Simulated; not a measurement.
# (AlP)1(ZnS)2 [001] superlattice, started as zinc blende: phonon inputs changed

Aim: a phonon run on (AlP)1(ZnS)2 [001] superlattice, started as zinc blende at the usual settings, then tests of other inputs against it.

Calculated with an electronic-structure code; DFT LDA, scalar-relativistic, plane waves, PAW.

The structure was built from a prototype and need not be the compound's stable phase.

## Step 1: Starting point

The structure is orthorhombic, space group Imm2 (No. 44). The conventional cell has a = 3.791 Å, b = 3.804 Å, c = 15.860 Å, α = 90.00°, β = 90.00°, γ = 90.00°. Al has 2 P at 2.29 Å and 2 S at 2.35 Å nearest. P has 2 Al at 2.29 Å and 2 Zn at 2.29 Å nearest. Nearest to S lie 4 Zn at 2.27 to 2.35 Å. Nearest to S lie 2 Zn at 2.34 Å and 2 Al at 2.35 Å. Nearest to Zn lie 2 P at 2.29 Å and 2 S at 2.35 Å. Nearest to Zn lie 4 S at 2.27 to 2.34 Å. Farther neighbours and most contacts between anions are not listed.

## Step 2: Modes at Γ

The cell comes from relaxations at this level that are not shown. The zone centre is the only wavevector solved here; it holds the modes that light can see, as far as symmetry allows. The response to a homogeneous field gives the Born charges and the dielectric tensor, and its change with displacement the Raman tensors.

File input.yaml:

```yaml
crystal:
  lattice:
    - [2.6807576479, 2.6807576479, 0.0]
    - [-2.6895959017, 2.6895959017, 0.0]
    - [2.6851767748, -0.0044191269, 7.929756492]
  atoms:
    - { symbol: Al, position: [-0.0036976294, 0.0036976294, 0.0073952589] }
    - { symbol: P, position: [0.4157785524, 0.0842214476, 0.1684428952] }
    - { symbol: S, position: [0.748199944, 0.751800056, 0.503600112] }
    - { symbol: S, position: [0.083695523, 0.416304477, 0.832608954] }
    - { symbol: Zn, position: [0.3357282701, 0.6642717299, 0.3285434599] }
    - { symbol: Zn, position: [0.67029534, 0.32970466, 0.65940932] }
kpoints:
  mp_grid: { grid: [8, 8, 8] }
hamiltonian:
  xc: lda
scf:
  occupations: { method: fixed }
output:
  eigenvalues: true
phonons:
  method: dfpt
  dielectric: true
  rigid_motions: translations
  raman: true
```

On the command line:

```sh
dft run input.yaml --threads 8 --pin off --max-ram 14336MiB --backend cpu --events-out ev --progress --plain --runs-dir out
```

Numbers of over 12 decimals in the logs are rounded to 6 here.

What it wrote:

```text
Warning: crystal.symmetry: narrowed to the stabiliser of the run's FFT grids — unitary ops 4 → 1. A phonons.method: dfpt run fills in the rows of the dynamical matrix that it does not solve by its symmetry operations, which is exact only for operations that map its FFT grids onto themselves: filled in by any other, the frequencies could depend on the order in which like atoms are typed, or, by more than the grids' own error, on where the crystal sits among the grids' points. Excluded: 3 operations. The run can therefore solve more perturbations, solve them on more k-points, or both, and cost more. [rest of the remark cut]
Engine: dft, x86_64-unknown-linux-gnu
Pseudopotentials: kind: paw
Pseudopotential: Al, paw, valence charge 3, recommended cutoff 420 eV (normal), Al.paw
Pseudopotential: P, paw, valence charge 5, recommended cutoff 420 eV (normal), P.paw
Pseudopotential: S, paw, valence charge 6, recommended cutoff 420 eV (normal), S.paw
Pseudopotential: Zn, paw, valence charge 12, recommended cutoff 420 eV (normal), Zn.paw
Functional definition: SPW92
  exchange = slater_x
  correlation = pw_c
Crystal: 6 atoms, lattice volume = 114.350 Å³
Basis set: ecut = 420 eV, 2223 PW (Γ), exchange–correlation on 54×54×120 points (8 copies of the dense FFT grid, shifted against one another)
Bands: 28, of which v1, the nominal top of the filled ones, is band 22 counted from 1 (21 counted from 0)
Symmetry: 4 space group operations
k-points: 260 of 512 (irreducible under 1 space group operation, time reversal used)
Non-local potential: Al, projectors of the file, l = 0: 2, l = 1: 2, l = 2: 1
Non-local potential: P, projectors of the file, l = 0: 2, l = 1: 2, l = 2: 2
Non-local potential: S, projectors of the file, l = 0: 2, l = 1: 2, l = 2: 2
Non-local potential: Zn, projectors of the file, l = 0: 2, l = 1: 2, l = 2: 3, l = 3: 1
PAW form: soft (Blöchl's): semilocal exchange-correlation on the pseudo side does not see the compensation charge
PAW frozen core: Al, regenerated for the run's functional, and the local potential with it (the file was generated under x = pbe(κ = 0.804, μ = 0.219515), c = pbe(β = 0.066725))
PAW frozen core: P, regenerated for the run's functional, and the local potential with it (the file was generated under x = pbe(κ = 0.804, μ = 0.219515), c = pbe(β = 0.066725))
PAW frozen core: S, regenerated for the run's functional, and the local potential with it (the file was generated under x = pbe(κ = 0.804, μ = 0.219515), c = pbe(β = 0.066725))
PAW frozen core: Zn, regenerated for the run's functional, and the local potential with it (the file was generated under x = pbe(κ = 0.804, μ = 0.219515), c = pbe(β = 0.066725))
PAW one-centre angular grid: Al, 110 points (default); XC on 64 Gauss nodes
PAW one-centre angular grid: P, 110 points (default); XC on 64 Gauss nodes
PAW one-centre angular grid: S, 110 points (default); XC on 64 Gauss nodes
PAW one-centre angular grid: Zn, 590 points (default); XC on 64 Gauss nodes
Initial density: superposition of atomic densities (neutral atoms: chi_scale 0, normalization atom), corrected by the library's trained network
Initial wavefunctions: pseudopotential atomic-orbital guess
Functional: x = slater, c = lda
SCF iter   1: F=—  HF=-9474.761299 eV  |F-HF|=—  |Δ(HF+E_count)|=         —  Δρ=6.24e-3  dr2=4.41e-2  ethr=1.77e-3  ⟨swp⟩=5.3  Hψ=31413  notcnv=0  defer=951
preconditioner: auto → Resta (q_TF=auto, 2.327 Å⁻¹)  ε∞=6.1  [insulator: Δε(μ)=1.462 eV  Ē_g=10.192 eV  n_scr=20 (ndim 8)  ℏωp=23.0 eV  f_vac=0.001  ε∞_Penn≈6.1]
SCF iter   2: F=—  HF=-9474.749488 eV  |F-HF|=—  |Δ(HF+E_count)|=   1.18e-2  Δρ=2.95e-3  dr2=1.20e-2  ethr=1.00e-4  ⟨swp⟩=2.7  Hψ=14176  notcnv=0  defer=1040
SCF iter   3: F=—  HF=-9474.747230 eV  |F-HF|=—  |Δ(HF+E_count)|=   2.26e-3  Δρ=2.11e-3  dr2=2.67e-3  ethr=2.72e-5  ⟨swp⟩=2.9  Hψ=12671  notcnv=0  defer=1039
SCF iter   4: F=—  HF=-9474.745755 eV  |F-HF|=—  |Δ(HF+E_count)|=   1.47e-3  Δρ=3.70e-4  dr2=1.46e-4  ethr=6.06e-6  ⟨swp⟩=2.1  Hψ=12396  notcnv=0  defer=1040
SCF iter   5: F=—  HF=-9474.745739 eV  |F-HF|=—  |Δ(HF+E_count)|=   1.60e-5  Δρ=8.74e-5  dr2=1.10e-5  ethr=3.32e-7  ⟨swp⟩=2.9  Hψ=13021  notcnv=0  defer=977
SCF iter   6: F=—  HF=-9474.745743 eV  |F-HF|=—  |Δ(HF+E_count)|=   3.59e-6  Δρ=9.22e-5  dr2=5.89e-6  ethr=2.50e-8  ⟨swp⟩=2.0  Hψ=11817  notcnv=0  defer=957
SCF iter   7: F=—  HF=-9474.745740 eV  |F-HF|=—  |Δ(HF+E_count)|=   2.88e-6  Δρ=2.07e-5  dr2=4.51e-7  ethr=1.34e-8  ⟨swp⟩=2.0  Hψ=11824  notcnv=0  defer=962
SCF iter   8: F=—  HF=-9474.745740 eV  |F-HF|=—  |Δ(HF+E_count)|=   1.21e-7  Δρ=4.14e-6  dr2=2.50e-8  ethr=1.02e-9  ⟨swp⟩=2.0  Hψ=12124  notcnv=0  defer=961
SCF iter   9: F=—  HF=-9474.745740 eV  |F-HF|=—  |Δ(HF+E_count)|=   3.46e-9  Δρ=1.15e-6  dr2=2.06e-9  ethr=5.68e-11  ⟨swp⟩=2.3  Hψ=11066  notcnv=0  defer=961
SCF iter  10: F=—  HF=-9474.745740 eV  |F-HF|=—  |Δ(HF+E_count)|=  4.49e-10  Δρ=3.89e-7  dr2=2.18e-10  ethr=4.68e-12  ⟨swp⟩=2.9  Hψ=12857  notcnv=0  defer=960
SCF iter  11: F=-9474.745740 eV  HF=-9474.745740 eV  |F-HF|=5.46e-12  |Δ(HF+E_count)|=  7.28e-12  Δρ=1.03e-7  dr2=1.49e-11  ethr=1.00e-12  ⟨swp⟩=14.3  Hψ=51687  notcnv=0
SCF 1 converged in 11 iterations: F = -9474.745740 eV  dr2 = 1.49e-11
  greatest PAW one-centre occupation: 0.984 electrons in one spin orbital (limit 2), on the Zn atom at site 5 (counted from 0), in its partial waves of l = 2
NSCF: frozen V_eff on 4 k-points
DFPT response loops at Γ: preconditioner auto → Resta (q_TF=auto, 2.327 Å⁻¹)  ε∞=6.4 (no band partly filled); β = 1.00, the filter's whole step (`scf.mixing.beta` (0.50) is not read by the response loops at its default; to damp them type it under 1.00, their step now; it binds the ground state too); Broyden in place of MSR1
── the response to a field inside a basis, on 10×10×8 k-points: an SCF that follows is theirs, and a resumed run solves both again ──
Bands: 23, of which v1, the nominal top of the filled ones, is band 22 counted from 1 (21 counted from 0)
k-points: 400
Initial density: handed on by an earlier stage of this run
Initial wavefunctions: pseudopotential atomic-orbital guess (no wavefunctions were taken with the density)
Eigensolver: Dense (400 Hₖ)
SCF iter   1: F=—  HF=-9474.734039 eV  |F-HF|=—  |Δ(HF+E_count)|=         —  Δρ=1.44e-4  dr2=7.49e-6  ethr=1.00e-1
preconditioner: auto → Resta (q_TF=auto, 2.327 Å⁻¹)  ε∞=7.8  [insulator: Δε(μ)=1.577 eV  Ē_g=8.844 eV  n_scr=20 (ndim 8)  ℏωp=23.0 eV  f_vac=0.000  ε∞_Penn≈7.8]
SCF iter   2: F=—  HF=-9474.734040 eV  |F-HF|=—  |Δ(HF+E_count)|=   1.33e-6  Δρ=9.85e-5  dr2=4.46e-6  ethr=1.70e-8
SCF iter   3: F=—  HF=-9474.734041 eV  |F-HF|=—  |Δ(HF+E_count)|=   1.06e-6  Δρ=5.25e-5  dr2=1.58e-6  ethr=1.01e-8
SCF iter   4: F=—  HF=-9474.734040 eV  |F-HF|=—  |Δ(HF+E_count)|=   1.28e-6  Δρ=4.54e-6  dr2=1.35e-8  ethr=3.60e-9
SCF iter   5: F=—  HF=-9474.734040 eV  |F-HF|=—  |Δ(HF+E_count)|=   3.44e-8  Δρ=2.17e-6  dr2=3.56e-9  ethr=3.06e-11
SCF iter   6: F=—  HF=-9474.734040 eV  |F-HF|=—  |Δ(HF+E_count)|=   1.06e-9  Δρ=1.99e-6  dr2=2.64e-9  ethr=8.08e-12
SCF iter   7: F=—  HF=-9474.734040 eV  |F-HF|=—  |Δ(HF+E_count)|=   1.51e-9  Δρ=3.15e-7  dr2=1.33e-10  ethr=6.00e-12
SCF iter   8: F=-9474.734040 eV  HF=-9474.734040 eV  |F-HF|=3.64e-12  |Δ(HF+E_count)|=  5.09e-11  Δρ=8.79e-8  dr2=8.49e-12  ethr=1.00e-12
SCF 1 converged in 8 iterations: F = -9474.734040 eV  dr2 = 8.49e-12
DFPT response loops at Γ: preconditioner auto → Resta (q_TF=auto, 2.327 Å⁻¹)  ε∞=6.2 (no band partly filled); β = 1.00, the filter's whole step (`scf.mixing.beta` (0.50) is not read by the response loops at its default; to damp them type it under 1.00, their step now; it binds the ground state too); Broyden in place of MSR1
DFPT response loops at Γ: mixed as the last ones told, above
WARN: field response: ε∞ stands inside a basis, on 10×10×8 points; the force constants stand on the 8×8×8 k-mesh, whose period is 11.18 times the interband length at k = (0.0000, 0.0000, 0.0000), direct gap 1.514 eV, under 14: take them and everything formed from them as unconverged, and compare with a denser kpoints.mp_grid
SCF converged after 11 iterations
Free energy (F): -9474.745740 eV
Harris-Foulkes:  -9474.745740 eV  (|F-HF|=5.46e-12)
Internal energy: -9474.745740 eV  (E = F + TS)
E sigma→0 (E₀):  -9474.745740 eV
Fermi energy:    6.468212 eV
--- Per-component energies (eV) ---
  E_band       = 11.221623
  E_kinetic    = 575.123270
  E_local      = -4668.317411  (includes V_loc(G=0)·N_el)
  E_nonlocal   = 1336.963934
  E_hartree    = 1979.361908
  E_xc         = -566.466096
  E_vxc        = -375.711918  (∫ρ·V_xc dr)
  E_paw        = -5631.420243  (= ΣΔE_a)
  E_vpaw       = -815.559187  (= ΣTr[D̂ρ^β])
  E_aug_tail   = -0.000729  (compensation charges beyond the density's cutoff)
  E_ewald      = -2503.584119
  E_core_change = 3.593746  (= ΣΔE_core)
  E_smearing   = -0.000000  (= −TS)
  E_closure    = -0.000000  (closes the sum)
  Σ components = -9474.745740   (vs F -9474.745740, Δ=0.00e0)
--- Band table (eV; the first three rows and the last of 260) ---
  k-point 0: bands = [... 18 lower, 4.2201, 5.8744, 5.8966, 6.4158, 7.9302, 8.6838, 9.0302, 9.6535, ... 2 higher]
  k-point 1: bands = [... 18 lower, 4.2813, 5.6906, 5.8418, 6.3778, 8.0200, 8.7195, 9.0728, 9.6399, ... 2 higher]
  k-point 2: bands = [... 18 lower, 4.4745, 5.2679, 5.6930, 6.2840, 8.0937, 8.8849, 9.1610, 9.7587, ... 2 higher]
  k-point 259: bands = [... 18 lower, 2.9667, 3.0267, 3.8954, 4.1462, 8.1983, 9.1680, 9.5307, 10.4765, ... 2 higher]
--- Phonons (Γ-DFPT): 18 representative perturbations + reference, on 260 of 512 k-points (Σ response iterations 62) ---
  ASR residual: 1.355e-4 → 0.000e0 eV/Å²; symmetrization residual: 4.264e-6 eV/Å²
  The last average, over the group as it would stand without the narrowing to the FFT grids, took up to 4.263e-5 eV/Å² of the zone centre's force constants
  ASR residual per site (eV/Å²): 4.28e-5 3.72e-5 7.31e-5 1.35e-4 4.12e-5 4.21e-5
  Γ frequencies (cm⁻¹): 0.00 0.00 0.00 83.15 89.57 111.58 112.19 180.23 222.81 258.49 282.33 305.47 328.33 337.52 342.67 360.80 452.78 488.76
  ε∞ (high-frequency dielectric tensor):
        7.047560    -0.077952     0.000000
       -0.077952     7.047560    -0.000000
        0.000000    -0.000000     7.022494
  ε⁰ (static dielectric tensor: ions relaxed, cell fixed):
        9.925250    -0.043759     0.000000
       -0.043759     9.925250     0.000000
        0.000000     0.000000     9.717720
  ε⁰ − ε∞ (ionic part):
        2.877689     0.034193     0.000000
        0.034193     2.877689     0.000000
        0.000000     0.000000     2.695226
  softest optical mode at Γ: 83.15 cm⁻¹; the repairs (sum rule, projections) moved no ω² at Γ by more than (3.19 cm⁻¹)²
  Born effective charges Z* (e; rows j = field, columns β = displacement):
    site 0:
         2.48960    0.02185    0.00000
         0.02185    2.48960   -0.00000
         0.00000   -0.00000    2.18519
    site 1:
        -1.98935   -0.19948   -0.00000
        -0.19948   -1.98935   -0.00000
        -0.00000   -0.00000   -1.78848
    site 2:
        -1.98785    0.04622   -0.00000
         0.04622   -1.98785    0.00000
        -0.00000    0.00000   -2.05289
    site 3:
        -2.12810    0.14874   -0.00000
         0.14874   -2.12810    0.00000
        -0.00000    0.00000   -2.18690
    site 4:
         1.68752    0.01521    0.00000
         0.01521    1.68752    0.00000
         0.00000    0.00000    1.70786
    site 5:
         1.92819   -0.03255    0.00000
        -0.03255    1.92819    0.00000
         0.00000    0.00000    2.13522
  Z* charge neutrality: 3.720e-3 e pre-enforcement
  solved inside a basis spanned on kpoints, on 10×10×8 k-points transformed towards the longest dipole: ε∞ is read to err by 2.9e-2, Z* by 1.9e-2 e (field_mesh: kpoints solves on kpoints); Z* is corrected for what the basis lacks
  Raman tensors (in the event stream and the table raman_tensors.tsv): an entry may err by 2.6e-1 Å², one of the second-order susceptibility by 5.2e-1 pm/V (basis, points and sum rule); their sum over the sites missed zero by 1.079e-4 Å² ahead of its enforcement
  optical modes at Γ without the LO–TO term, one row a degenerate level:
      ω (cm⁻¹)  modes    IR ((D/Å)²/amu)  static Raman (Å⁴/amu)  depolarisation
         83.15      1             0.0102                 0.8802           0.750
         89.57      1             0.0000                 2.7027           0.750
        111.58      1             0.0467                 3.5987           0.750
        112.19      1             0.0222                 7.5553           0.750
        180.23      1             0.0015                 3.5529           0.023
        222.81      1             1.6553                16.6128           0.014
        258.49      1             6.9498                27.0849           0.750
        282.33      1             0.7113                 0.0168           0.750
        305.47      1             7.3694                45.2193           0.003
        328.33      1            14.3775                 3.6062           0.750
        337.52      1             0.0460                17.7303           0.492
        342.67      1             0.0854                 4.3194           0.750
        360.80      1             2.1595                 5.9237           0.750
        452.78      1             6.5056               275.3541           0.029
        488.76      1             9.0671                 8.0208           0.750
  optical modes at Γ + LO–TO along q̂ = [1.0000, 0.0000, 0.0000]:
      ω (cm⁻¹)  modes    IR ((D/Å)²/amu)  static Raman (Å⁴/amu)  depolarisation
         83.20      1             0.0074                 0.7459           0.750
         89.57      1             0.0000                 2.7026           0.750
        111.74      1             0.0370                 4.3673           0.750
        112.31      1             0.0135                 7.4573           0.750
        180.23      1             0.0015                 3.5529           0.023
        222.81      1             1.6553                16.6128           0.014
        268.32      1             5.7350                14.1430           0.750
        283.76      1             1.8350                 0.2846           0.750
        305.47      1             7.3694                45.2193           0.003
        337.52      1             0.0460                17.7303           0.492
        342.48      1             0.0836                 3.2959           0.750
        350.29      1             4.4034                 1.5792           0.750
        372.04      1            10.8788                15.2689           0.750
        452.78      1             6.5056               275.3541           0.029
        504.04      1            10.4361                34.8991           0.750
  optical modes at Γ + LO–TO along q̂ = [0.0000, 1.0000, 0.0000]:
      ω (cm⁻¹)  modes    IR ((D/Å)²/amu)  static Raman (Å⁴/amu)  depolarisation
         83.20      1             0.0074                 0.7459           0.750
         89.57      1             0.0000                 2.7026           0.750
        111.74      1             0.0370                 4.3673           0.750
        112.31      1             0.0135                 7.4573           0.750
        180.23      1             0.0015                 3.5529           0.023
        222.81      1             1.6553                16.6128           0.014
        268.32      1             5.7350                14.1430           0.750
        283.76      1             1.8350                 0.2846           0.750
        305.47      1             7.3694                45.2193           0.003
        337.52      1             0.0460                17.7303           0.492
        342.48      1             0.0836                 3.2959           0.750
        350.29      1             4.4034                 1.5792           0.750
        372.04      1            10.8788                15.2689           0.750
        452.78      1             6.5056               275.3541           0.029
        504.04      1            10.4361                34.8991           0.750
  optical modes at Γ + LO–TO along q̂ = [0.0000, 0.0000, 1.0000]:
      ω (cm⁻¹)  modes    IR ((D/Å)²/amu)  static Raman (Å⁴/amu)  depolarisation
         83.15      1             0.0102                 0.8802           0.750
         89.57      1             0.0000                 2.7027           0.750
        111.58      1             0.0467                 3.5987           0.750
        112.19      1             0.0222                 7.5553           0.750
        180.24      1             0.0005                 3.3641           0.022
        228.92      1             0.6381                 9.0047           0.074
        258.49      1             6.9498                27.0849           0.750
        282.33      1             0.7113                 0.0168           0.750
        328.33      1            14.3775                 3.6062           0.750
        332.28      1             4.7045                45.0620           0.075
        338.42      1             1.0027                29.3174           0.145
        342.67      1             0.0854                 4.3194           0.750
        360.80      1             2.1595                 5.9237           0.750
        475.31      1             9.2319               351.6024           0.054
        488.76      1             9.0671                 8.0208           0.750
```

Run time: 14 min. Hardware: 8 threads of Intel Xeon Platinum 8488C (Sapphire Rapids), shared host; peak memory 6.3 GiB; 1.7 h of CPU time.

In the SCF lines HF is the Harris–Foulkes energy and dr2 the Hartree energy of the density residual, in eV; the loop may stop once dr2 is under the threshold and the program's other checks hold. Hψ counts applications of the Hamiltonian.

Numbers from this step:

```yaml
gap_on_the_k_mesh: 1.462 eV
volume_per_atom: 19.06 Å³
sum_rule_residual_before_enforcement: 1.35e-4 eV/Å²
miss_of_the_charge_sum_rule: 0.003720 e
estimated_error_of_the_dielectric_tensor: 0.02914
estimated_error_of_the_born_charges: 0.01855 e
point_group: mm2
highest_optical_mode_at_the_zone_centre_no_lo_to_term: 488.8 cm⁻¹
lowest_optical_zone_centre_mode: 83.15 cm⁻¹
mean_high_frequency_dielectric_constant: 7.039
largest_born_charge_third_of_the_trace: 2.388 e
mean_static_dielectric_constant: 9.856
top_of_the_zone_centre_spectrum_with_the_field: 504.0 cm⁻¹
```

Without the LO-TO term. Patterns of degenerate modes are one choice out of their space. The modes at Γ (shares of kinetic energy by element, %):

| mode | frequency (cm⁻¹) | symmetry | Al % | P % | S % | Zn % |
| --- | --- | --- | --- | --- | --- | --- |
| 1 | 0.0 | acoustic | 11 | 12 | 25 | 52 |
| 2 | 0.0 | acoustic | 11 | 12 | 25 | 52 |
| 3 | 0.0 | acoustic | 11 | 12 | 25 | 52 |
| 4 | 83.2 | B1 | 0 | 0 | 16 | 83 |
| 5 | 89.6 | B2 | 0 | 13 | 11 | 77 |
| 6 | 111.6 | B1 | 37 | 38 | 1 | 24 |
| 7 | 112.2 | B2 | 42 | 2 | 36 | 20 |
| 8 | 180.2 | A1 | 1 | 7 | 4 | 88 |
| 9 | 222.8 | A1 | 20 | 15 | 32 | 33 |
| 10 | 258.5 | B1 | 1 | 1 | 74 | 24 |
| 11 | 282.3 | B1 | 0 | 1 | 82 | 17 |
| 12 | 305.5 | A1 | 4 | 0 | 80 | 16 |
| 13 | 328.3 | B2 | 36 | 0 | 54 | 10 |
| 14 | 337.5 | A1 | 2 | 38 | 49 | 11 |
| 15 | 342.7 | B2 | 11 | 0 | 72 | 17 |
| 16 | 360.8 | B2 | 0 | 73 | 2 | 25 |
| 17 | 452.8 | A1 | 62 | 28 | 10 | 0 |
| 18 | 488.8 | B1 | 51 | 48 | 0 | 0 |

Displacements in mode 4 (83.2 cm⁻¹), the largest set to 1:
```
Al1 -0.07 -0.07  0.00
P2  -0.01 -0.01  0.00
S3   0.62  0.62  0.00
S4  -0.62 -0.62  0.00
Zn5  1.00  1.00  0.00
Zn6 -0.97 -0.97  0.00
```

Displacements in mode 18 (488.8 cm⁻¹), the largest set to 1:
```
Al1  1.00  1.00  0.00
P2  -0.90 -0.90  0.00
S3   0.04  0.04  0.00
S4  -0.04 -0.04  0.00
Zn5  0.01  0.01  0.00
Zn6  0.01  0.01  0.00
```

Before it was imposed, the acoustic sum rule was missed by 1.4e-4 eV/Å² and the charge sum rule by 0.0037 e. Small misses are needed for a sound result but don't prove that mesh and cutoff are converged. The lowest optical mode is real, 83.2 cm⁻¹.

The log warns of the k mesh: “the force constants stand on the 8×8×8 k-mesh, whose period is 11.18 times the interband length at k = (0.0000, 0.0000, 0.0000), direct gap 1.514 eV, under 14: take them and everything formed from them as unconverged”.

(Part 1 of 2 ends here.)

[Logs are printed without paths, hosts, clocks, repeated set-up lines and the standing remarks that a program may print on its own settings, such as how far it seeks lower states.]

[Hosts, paths, dates, database ids (printed as entryN), source tags and the programs' standing remarks are cut or masked in the printed files.]
